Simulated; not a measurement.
# Stack of 1T-HgF2 under H-CC-Cl chair, upper layer turned by 180° in a perpendicular field

What dipole does a perpendicular field induce in the stack of 1T-HgF2 under H-CC-Cl chair, upper layer turned by 180°? A positive field points along +c.

Calculated with an electronic-structure code; plane-wave DFT, PBEsol-D3(BJ), built-in PAW, in the first sound run; inputs show where later runs differ.

**1. The structure**

The cell holds 7 atoms: 2 F, 1 Hg, 1 Cl, 2 C and 1 H. Its edges and angles: a = 2.538 Å, b = 2.538 Å, c = 47.849 Å, α = 90.0°, β = 90.0°, γ = 120.0°. Regions: layer 1: 1T-HgF2, 3 atoms (2 F and 1 Hg); layer 2: H-CC-Cl chair, 4 atoms (1 Cl, 2 C and 1 H). Vacuum lies along c.

Coordinates:

```cif
data_structure
_symmetry_space_group_name_H-M 'P 1'
_symmetry_Int_Tables_number 1
_cell_length_a 2.5381
_cell_length_b 2.5381
_cell_length_c 47.8492
_cell_angle_alpha 90.000
_cell_angle_beta 90.000
_cell_angle_gamma 120.000
_cell_volume 266.94
loop_
_atom_site_label
_atom_site_type_symbol
_atom_site_fract_x
_atom_site_fract_y
_atom_site_fract_z
_atom_site_occupancy
F1 F 0.66667 0.33333 0.41171 1
Hg2 Hg 0.00000 0.00000 0.43462 1
F3 F 0.33333 0.66667 0.45753 1
Cl4 Cl 0.66667 0.33333 0.51814 1
C5 C 0.66667 0.33333 0.55534 1
C6 C 0.00000 0.00000 0.56593 1
H7 H 0.00000 0.00000 0.58829 1
```

**2. Relaxation**

The starting cell is a guess, so the in-plane lattice and the atoms are relaxed first, with the slab cut off from its images along the normal.

File input.yaml:

```yaml
crystal:
  lattice:
    - [2.538082, 0.0, 0.0]
    - [-1.269041, 2.1980434889, 0.0]
    - [0.0, 0.0, 47.8492425227]
  atoms:
    - { symbol: F, position: [0.6666666667, 0.3333333333, 0.4117097568] }
    - { symbol: Hg, position: [0.0, 0.0, 0.4346210479] }
    - { symbol: F, position: [0.3333333333, 0.6666666667, 0.4575323391] }
    - { symbol: Cl, position: [0.6666666667, 0.3333333333, 0.5181393591] }
    - { symbol: C, position: [0.6666666667, 0.3333333333, 0.5553395301] }
    - { symbol: C, position: [0.0, 0.0, 0.5659283428] }
    - { symbol: H, position: [0.0, 0.0, 0.5882902432] }
  periodic: [true, true, false]
kpoints:
  mp_grid: { grid: [12, 12, 1] }
hamiltonian:
  xc: pbesol
  dispersion: d3bj
scf:
  occupations: { method: fermi_dirac, width: 0.05 }
  convergence: { dr2_threshold: 1.0e-09 }
relax:
  f_tol: 0.004
  max_steps: 90
  cell: {}
output:
  write_potential: true
  write_density: true
  volumetric_format: npy
```

The run is started by

```
> dft run input.yaml --threads 4 --pin off --max-ram 6144MiB --backend cpu --events-out ev --progress --plain --runs-dir out
```

Numbers of over 12 decimals in the logs are rounded to 6 here.

What it wrote:

```text
Warning: relax.cell: scf.convergence.dr2_threshold = 1e-9 eV is looser than the 2.05655799182e-10 eV advised for a relaxation that steers and ends on the stress (1e-10 eV for each atom of the cell: 7, times the square of relax.cell.stress_2d_tol = 0.05 N/m over 18.4 Å (the atoms' height at the walk's start and 5 Å past either face), 2.710e-2 GPa, over a crystal's default 0.05). What an SCF threshold leaves in a stress goes as its square root, and in the free energy as the threshold itself, and one threshold admits the most on a small cell: [figures from the program's tests cut] Set scf.convergence.dr2_threshold to 2.05655799182e-10 eV or tighter. [rest of the remark cut]
Engine: dft, aarch64-unknown-linux-gnu
Pseudopotentials: kind: paw
Pseudopotential: F, paw, valence charge 7, recommended cutoff 420 eV (normal), F.paw
Pseudopotential: Hg, paw, valence charge 20, recommended cutoff 420 eV (normal), Hg.paw
Pseudopotential: Cl, paw, valence charge 7, recommended cutoff 420 eV (normal), Cl.paw
Pseudopotential: C, paw, valence charge 4, recommended cutoff 420 eV (normal), C.paw
Pseudopotential: H, paw, valence charge 1, recommended cutoff 420 eV (normal), H.paw
Functional definition: PBEsol
  exchange = pbesol_x
  correlation = pbesol_c
Crystal: 7 atoms, lattice volume = 266.942 Å³
Basis set: ecut = 420 eV, 5313 PW (Γ), exchange–correlation on 36×36×640 points (8 copies of the dense FFT grid, shifted against one another)
Bands: 32, of which v1, the nominal top of the filled ones, is band 25 counted from 1 (24 counted from 0)
Symmetry: 6 space group operations
Space group: P3m1 (ITA 156), of the structure as read, at distance tolerance 6.4e-5 Å
k-points: 19 of 144 (time reversal used)
Non-local potential: F, projectors of the file, l = 0: 2, l = 1: 2, l = 2: 1
Non-local potential: Hg, projectors of the file, l = 0: 3, l = 1: 2, l = 2: 2, l = 3: 1
Non-local potential: Cl, projectors of the file, l = 0: 2, l = 1: 2, l = 2: 2
Non-local potential: C, projectors of the file, l = 0: 2, l = 1: 2, l = 2: 1
Non-local potential: H, projectors of the file, l = 0: 2, l = 1: 1
PAW form: soft (Blöchl's): semilocal exchange-correlation on the pseudo side does not see the compensation charge
PAW frozen core: F, regenerated for the run's functional, and the local potential with it (the file was generated under x = pbe(κ = 0.804, μ = 0.219515), c = pbe(β = 0.066725))
PAW frozen core: Hg, regenerated for the run's functional, and the local potential with it (the file was generated under x = pbe(κ = 0.804, μ = 0.219515), c = pbe(β = 0.066725))
PAW frozen core: Cl, regenerated for the run's functional, and the local potential with it (the file was generated under x = pbe(κ = 0.804, μ = 0.219515), c = pbe(β = 0.066725))
PAW frozen core: C, regenerated for the run's functional, and the local potential with it (the file was generated under x = pbe(κ = 0.804, μ = 0.219515), c = pbe(β = 0.066725))
PAW one-centre angular grid: F, 110 points (default); XC on 64 Gauss nodes
PAW one-centre angular grid: Hg, 590 points (default); XC on 64 Gauss nodes
PAW one-centre angular grid: Cl, 110 points (default); XC on 64 Gauss nodes
PAW one-centre angular grid: C, 110 points (default); XC on 64 Gauss nodes
PAW one-centre angular grid: H, 110 points (default); XC on 64 Gauss nodes
Initial density: superposition of atomic densities (neutral atoms: chi_scale 0, normalization atom), corrected by the library's trained network
Initial wavefunctions: pseudopotential atomic-orbital guess
Functional: x = pbesol(κ = 0.804, μ = 0.123457), c = pbesol(β = 0.046)
SCF iter   1: F=—  HF=-16821.213208 eV  |F-HF|=—  |Δ(HF+E_count)|=         —  Δρ=1.10e-2  dr2=6.97e0  ethr=1.77e-3  ⟨swp⟩=20.0  Hψ=6083  notcnv=0  defer=13
preconditioner: auto → LDOS  [metal: Δε(μ)=0.059 eV  Ē_g=14.591 eV  σ=0.050 eV  W_gap=0.27  n_scr=30 (ndim 8)  ℏωp=14.7 eV  f_vac=0.771  D(μ)=2.52/eV (n_scr^D=18)  β→1.0]
SCF iter   2: F=—  HF=-16821.416684 eV  |F-HF|=—  |Δ(HF+E_count)|=   2.03e-1  Δρ=1.26e-2  dr2=5.41e0  ethr=1.77e-3  ⟨swp⟩=7.7  Hψ=1620  notcnv=0  defer=24
SCF iter   3: F=—  HF=-16820.996892 eV  |F-HF|=—  |Δ(HF+E_count)|=   4.20e-1  Δρ=4.27e-3  dr2=7.44e-1  ethr=1.77e-3  ⟨swp⟩=5.6  Hψ=1559  notcnv=0  defer=34
SCF iter   4: F=—  HF=-16820.936487 eV  |F-HF|=—  |Δ(HF+E_count)|=   6.04e-2  Δρ=1.79e-3  dr2=6.87e-2  ethr=1.49e-3  ⟨swp⟩=6.6  Hψ=1294  notcnv=0  defer=33
SCF iter   5: F=—  HF=-16820.928093 eV  |F-HF|=—  |Δ(HF+E_count)|=   8.39e-3  Δρ=1.11e-3  dr2=1.60e-2  ethr=1.37e-4  ⟨swp⟩=5.5  Hψ=1528  notcnv=0  defer=35
SCF iter   6: F=—  HF=-16820.923861 eV  |F-HF|=—  |Δ(HF+E_count)|=   4.23e-3  Δρ=7.24e-4  dr2=5.39e-3  ethr=3.20e-5  ⟨swp⟩=4.6  Hψ=1656  notcnv=0  defer=36
SCF iter   7: F=—  HF=-16820.922426 eV  |F-HF|=—  |Δ(HF+E_count)|=   1.44e-3  Δρ=2.20e-4  dr2=1.38e-3  ethr=1.08e-5  ⟨swp⟩=4.5  Hψ=1113  notcnv=0  defer=35
SCF iter   8: F=—  HF=-16820.922044 eV  |F-HF|=—  |Δ(HF+E_count)|=   3.82e-4  Δρ=1.04e-4  dr2=5.49e-4  ethr=2.75e-6  ⟨swp⟩=3.6  Hψ=1057  notcnv=0  defer=36
SCF iter   9: F=—  HF=-16820.921723 eV  |F-HF|=—  |Δ(HF+E_count)|=   3.20e-4  Δρ=6.09e-5  dr2=1.39e-4  ethr=1.10e-6  ⟨swp⟩=3.7  Hψ=1081  notcnv=0  defer=34
SCF iter  10: F=—  HF=-16820.921657 eV  |F-HF|=—  |Δ(HF+E_count)|=   6.63e-5  Δρ=3.12e-5  dr2=3.51e-5  ethr=2.78e-7  ⟨swp⟩=3.3  Hψ=1100  notcnv=0  defer=35
SCF iter  11: F=—  HF=-16820.921577 eV  |F-HF|=—  |Δ(HF+E_count)|=   7.96e-5  Δρ=3.31e-5  dr2=3.04e-6  ethr=7.02e-8  ⟨swp⟩=3.7  Hψ=1284  notcnv=0  defer=32
SCF iter  12: F=—  HF=-16820.921550 eV  |F-HF|=—  |Δ(HF+E_count)|=   2.69e-5  Δρ=1.23e-5  dr2=1.21e-6  ethr=6.08e-9  ⟨swp⟩=3.6  Hψ=1344  notcnv=0  defer=32
SCF iter  13: F=—  HF=-16820.921550 eV  |F-HF|=—  |Δ(HF+E_count)|=   5.41e-8  Δρ=2.21e-6  dr2=4.95e-8  ethr=2.43e-9  ⟨swp⟩=3.6  Hψ=1186  notcnv=0  defer=32
SCF iter  14: F=—  HF=-16820.921550 eV  |F-HF|=—  |Δ(HF+E_count)|=   1.18e-7  Δρ=1.23e-6  dr2=6.29e-9  ethr=9.91e-11  ⟨swp⟩=4.0  Hψ=1453  notcnv=0  defer=32
SCF iter  15: F=—  HF=-16820.921550 eV  |F-HF|=—  |Δ(HF+E_count)|=   2.91e-8  Δρ=8.97e-7  dr2=3.16e-9  ethr=1.26e-11  ⟨swp⟩=3.6  Hψ=1411  notcnv=0  defer=32
SCF iter  16: F=-16820.921550 eV  HF=-16820.921550 eV  |F-HF|=1.89e-10  |Δ(HF+E_count)|=   2.22e-9  Δρ=3.64e-7  dr2=4.93e-10  ethr=2.00e-12  ⟨swp⟩=12.1  Hψ=5904  notcnv=0
SCF 1 converged in 16 iterations: F = -16820.921550 eV  dr2 = 4.93e-10
  greatest PAW one-centre occupation: 1.003 electrons in one spin orbital (limit 2), on the Hg atom at site 1 (counted from 0), in its partial waves of l = 1
[...]
relax step  17: F+E_penalty+E_count = -16835.01240733 eV  Δ(F+E_penalty+E_count) = -1.066e-2 eV  max|allowed force component| = 1.592e-3 eV/Å  Δτ_max = 0.0000 Å  P = +0.092 N/m  Ω = 335.088 Å³  fix = [c, alpha, beta]  reactions: c +0.000 N/m  stress off target by 9.21e-2 N/m on what of the cell is left free  SCF on the basis re-selected at this cell (its energy is not comparable with the rows above)  (9 SCF iters)
relax step  18: F+E_penalty+E_count = -16835.01225577 eV  Δ(F+E_penalty+E_count) = +1.516e-4 eV  max|allowed force component| = 2.276e-4 eV/Å  Δτ_max = 0.0007 Å  P = +0.007 N/m  Ω = 335.299 Å³  energy of the carried Pulay correction = -1.648e-4 eV  fix = [c, alpha, beta]  reactions: c +0.000 N/m  (6 SCF iters, accepted)
iter 1 solved again at ethr=2.96e-6 eV; its pass at ethr=3.10e-3 eV (dr2=1.48e-3 eV) is discarded
SCF iter   1: F=—  HF=-16835.011968 eV  |F-HF|=—  |Δ(HF+E_count)|=         —  Δρ=1.77e-5  dr2=8.34e-8  ethr=2.96e-6  ⟨swp⟩=5.0  Hψ=7155  notcnv=0
eigensolver tolerance schedule: the retry pair's looser diagonalisation over-reported the residual by 17728.92 of it (diagonalisation noise at an unbounded share of the residual, at the tolerance the schedule requests for it); recorded, not acted on — ethr = c·dr2/N_el stays at c = 1.0e-1
preconditioner: auto → LDOS  [insulator: Δε(μ)=0.137 eV  Ē_g=12.419 eV  σ=0.050 eV  W_gap=0.57  n_scr=30 (ndim 8)  ℏωp=13.1 eV  f_vac=0.763  D(μ)=0.86/eV (n_scr^D=10)  ε∞_Penn≈2.1  β→1.0]
SCF iter   2: F=—  HF=-16835.012419 eV  |F-HF|=—  |Δ(HF+E_count)|=   4.51e-4  Δρ=6.94e-6  dr2=1.98e-7  ethr=1.67e-10  ⟨swp⟩=6.7  Hψ=2944  notcnv=0  defer=2
SCF iter   3: F=—  HF=-16835.012420 eV  |F-HF|=—  |Δ(HF+E_count)|=   1.07e-7  Δρ=2.21e-6  dr2=1.68e-8  ethr=1.67e-10  ⟨swp⟩=2.7  Hψ=1081  notcnv=0  defer=2
SCF iter   4: F=—  HF=-16835.012418 eV  |F-HF|=—  |Δ(HF+E_count)|=   1.99e-6  Δρ=1.40e-6  dr2=9.31e-9  ethr=3.36e-11  ⟨swp⟩=3.2  Hψ=1263  notcnv=0  defer=2
iter 5 met the thresholds in force, and the SCF goes on: an eigenvalue changes by 3.49 meV, over its tolerance of 1.14 meV (output.eigenvalues, Limitations)
SCF iter   5: F=-16835.012420 eV  HF=-16835.012419 eV  |F-HF|=4.05e-7  |Δ(HF+E_count)|=   1.62e-6  Δρ=4.96e-7  dr2=7.87e-10  ethr=2.00e-12  ⟨swp⟩=18.3  Hψ=6507  notcnv=0
iter 6 met the thresholds in force, and the SCF goes on: an eigenvalue changes by 7.28 meV, over its tolerance of 1.04 meV (output.eigenvalues, Limitations)
SCF iter   6: F=-16835.012420 eV  HF=-16835.012420 eV  |F-HF|=6.76e-8  |Δ(HF+E_count)|=   3.38e-7  Δρ=8.26e-8  dr2=3.02e-11  ethr=1.57e-12  ⟨swp⟩=12.7  Hψ=5012  notcnv=0
Mixer restart at iter 6: flushing history
SCF iter   7: F=-16835.012420 eV  HF=-16835.012420 eV  |F-HF|=1.32e-9  |Δ(HF+E_count)|=   6.79e-8  Δρ=1.45e-7  dr2=1.23e-9  ethr=1.00e-12  ⟨swp⟩=2.0  Hψ=890  notcnv=0  κ⁻¹=1.0e0(r=1)
SCF iter   8: F=-16835.012420 eV  HF=-16835.012420 eV  |F-HF|=1.59e-9  |Δ(HF+E_count)|=  3.09e-10  Δρ=2.31e-7  dr2=1.67e-9  ethr=1.00e-12  ⟨swp⟩=2.1  Hψ=681  notcnv=0  κ⁻¹=3.9e-2(r=2)
SCF iter   9: F=-16835.012420 eV  HF=-16835.012420 eV  |F-HF|=2.66e-10  |Δ(HF+E_count)|=  5.82e-11  Δρ=5.52e-8  dr2=3.66e-11  ethr=1.00e-12  ⟨swp⟩=11.4  Hψ=4726  notcnv=0
SCF 19 converged in 9 iterations: F = -16835.012420 eV  dr2 = 3.66e-11
relax step  19: F+E_penalty+E_count = -16835.01241959 eV  Δ(F+E_penalty+E_count) = -1.638e-4 eV  max|allowed force component| = 2.515e-4 eV/Å  Δτ_max = 0.0000 Å  P = +0.008 N/m  Ω = 335.299 Å³  fix = [c, alpha, beta]  reactions: c +0.000 N/m  stress off target by 8.13e-3 N/m on what of the cell is left free  SCF on the basis re-selected at this cell (its energy is not comparable with the rows above)  (9 SCF iters)
basis re-selected at this cell: Δ(F+E_penalty+E_count) = -1.638e-4 eV, ΔP = +0.001 N/m vs the last step (what re-selecting the basis moved, of the pressure what is left beyond the Pulay correction that the steps carried, after the strain that the cell walked since its last selection, with what the two solves' SCF thresholds leave and, on support functions, any second-order correction that the steps lacked; it is no m [...]
WARN: The output density's exchange-correlation potential varies sharply where the density is thin. Do not read a vacuum level from v_tot or v_xc, or from such a field of the output density. On a cell that repeats whose density bears no net charge and no dipole along the vacuum's axis use v_es (v_loc + v_h of the components); under efield.dipole_correction with no amplitude use v_es + v_field, which holds any externa [...]
SCF converged after 9 iterations
an eigenvalue changed by more than its tolerance at an iteration that met the thresholds in force, so the SCF went on 2 times, its first undamped step at iteration 6: the last check found none over its tolerance
Free energy (F): -16835.012420 eV
Harris-Foulkes:  -16835.012420 eV  (|F-HF|=2.66e-10)
Internal energy: -16835.004998 eV  (E = F + TS)
E sigma→0 (E₀):  -16835.008709 eV
Entropy (-TS):   -0.007422 eV (-1.060 meV/atom)
Fermi energy:    -5.411818 eV
--- Per-component energies (eV) ---
  E_band       = -1208.138809
  E_kinetic    = 1361.346274
  E_local      = -291944.826530  (includes V_loc(G=0)·N_el)
  E_nonlocal   = 309.947020
  E_hartree    = 145179.881092
  E_xc         = -582.945799
  E_vxc        = -711.619679  (∫ρ·V_xc dr)
  E_paw        = -11018.776296  (= ΣΔE_a)
  E_vpaw       = -582.752840  (= ΣTr[D̂ρ^β])
  E_aug_tail   = 0.003821  (compensation charges beyond the density's cutoff)
  E_ewald      = 139860.540799
  E_disp       = -0.709550  (pairwise vdW)
  E_core_change = 0.534170  (= ΣΔE_core)
  E_smearing   = -0.007422  (= −TS)
  E_closure    = -0.000000  (closes the sum)
  Σ components = -16835.012420   (vs F -16835.012420, Δ=0.00e0)
--- Forces (eV/Å), atoms counted from 1 ---
  atom   1  F     -0.00000000     0.00000000    -0.00001195
  atom   2  Hg     0.00000000     0.00000000     0.00018495
  atom   3  F      0.00000000    -0.00000000    -0.00009450
  atom   4  Cl     0.00000000    -0.00000000    -0.00013613
  atom   5  C      0.00000000     0.00000000     0.00020684
  atom   6  C      0.00000000    -0.00000000     0.00010262
  atom   7  H     -0.00000000     0.00000000    -0.00025142
  max |Σ_I F_I| component: 4.14e-7 eV/Å
--- 2D stress c σ (N/m, compression-positive) ---
        0.008135       0.000000       0.000000
        0.000000       0.008135      -0.000000
        0.000000      -0.000000       0.000000
  P = ½ c Tr σ = 0.0081 N/m
--- Band table (eV; the first three rows and the last of 19) ---
  k-point 0: bands = [... 21 lower, -7.3502, -7.3502, -5.8868, -5.1545, -5.1545, -3.6645, -2.7647, -2.5988, ... 3 higher]
  k-point 1: bands = [... 21 lower, -7.5091, -7.3590, -5.7071, -5.6557, -5.2475, -3.5168, -2.5917, -2.2094, ... 3 higher]
  k-point 2: bands = [... 21 lower, -7.7987, -7.3746, -6.8591, -5.5087, -5.2721, -3.1020, -2.1244, -2.0418, ... 3 higher]
  k-point 18: bands = [... 21 lower, -9.0172, -8.9629, -7.5404, -7.4558, -1.2502, -0.8051, 0.0695, 1.3475, ... 3 higher]
  the weakly bound empty levels are not read free of the cell's end (no_gap_told)
--- Relaxed structure (16 steps of the walk, 15 accepted, 3 SCFs on fresh bases) ---
  F+E_penalty+E_count = -16835.01241959 eV   max|allowed force component| = 2.515e-4 eV/Å   (the final SCF, on the basis selected at the relaxed cell)
  cell:  # Å, volume = 335.2987 Å³
    - [2.844547, 0, 0]
    - [-1.422273, 2.463450, 0]
    - [0, 0, 47.8492425227]
  atoms:
    - { symbol: F, position: [0.666667, 0.333333, 0.400409] }
    - { symbol: Hg, position: [-4.720335989272345e-17, -4.2294210461295264e-17, 0.433795] }
    - { symbol: F, position: [0.333333, 0.666667, 0.468725] }
    - { symbol: Cl, position: [0.666667, 0.333333, 0.518931] }
    - { symbol: C, position: [0.666667, 0.333333, 0.555605] }
    - { symbol: C, position: [-4.720335989272345e-17, -4.2294210461295264e-17, 0.565471] }
    - { symbol: H, position: [-4.720335989272345e-17, -4.2294210461295264e-17, 0.588626] }
```

Wall time 2.1 min (4 threads of Arm Neoverse V1, shared host); peak memory 0.72 GiB; 8.3 min of CPU time.

The steps of the relaxation:

| step | energy less that of the first step (eV) | largest force component (eV/Å) | volume (Å³) |
| --- | --- | --- | --- |
| 1 | 0.0000 | 21.5947 | 266.94 |
| 2 | -8.3608 | 11.2658 | 278.91 |
| 3 | -12.3823 | 4.4525 | 292.78 |
| 4 | -13.5767 | 1.6397 | 309.78 |
| 5 | -13.3759 | 5.3642 | 329.11 |
| 6 | -13.8529 | 0.4364 | 323.95 |
| 7 | -13.8590 | 0.1239 | 324.58 |
| 8 | -13.8603 | 0.0415 | 324.57 |
| 9 | -13.8607 | 0.0171 | 324.27 |
| 10 | -13.8607 | 0.0028 | 324.20 |
| 11* | -14.0573 | 0.0230 | 324.20 |
| 12 | -14.0793 | 0.2407 | 331.91 |
| 13 | -14.0777 | 0.3668 | 334.81 |
| 14 | -14.0802 | 0.0421 | 335.06 |
| 15 | -14.0802 | 0.0404 | 335.06 |
| 16 | -14.0802 | 0.0021 | 335.09 |
| 17* | -14.0909 | 0.0016 | 335.09 |
| 18 | -14.0907 | 0.0002 | 335.30 |
| 19* | -14.0909 | 0.0003 | 335.30 |

Relaxation steps marked * repeat the geometry before them on a plane-wave basis chosen anew for their cell, so energy and pressure can jump there. Relaxation step 5 was tried and not accepted.

The run keeps the 6 symmetry operations that it works with, so distortions that break them were not tested.

| cell as run | before | after | change |
| --- | --- | --- | --- |
| a (Å) | 2.538 | 2.845 | +12.1 % |
| b (Å) | 2.538 | 2.845 | +12.1 % |

The atoms that moved most (Å, along periodic axes as changes of fractional coordinates times the final cell, across vacuum about the mean position):

| atom | dx | dy | dz | length |
| --- | --- | --- | --- | --- |
| F1 | 0.000 | 0.000 | -0.541 | 0.541 |
| F3 | 0.000 | 0.000 | 0.536 | 0.536 |
| Hg2 | 0.000 | 0.000 | -0.040 | 0.040 |
| Cl4 | 0.000 | 0.000 | 0.038 | 0.038 |
| C6 | 0.000 | 0.000 | -0.022 | 0.022 |
| H7 | 0.000 | 0.000 | 0.016 | 0.016 |
| C5 | 0.000 | 0.000 | 0.013 | 0.013 |

Numbers from this step:

```
energy at zero smearing : -16835.0087 eV
```

The lattice constant a goes from 2.538 to 2.845 Å.

[end of part 1 of 4]

[Logs are printed without paths, hosts, clocks, repeated set-up lines and the standing remarks that a program may print on its own settings, such as how far it seeks lower states.]

[Hosts, paths, dates, database ids (printed as entryN), source tags and the programs' standing remarks are cut or masked in the printed files.]

[Maps of the electrostatic potential energy from the program leave out the sawtooth potential of an applied field or a dipole correction, so their vacuum need not be flat; planar profiles and work functions include it.]
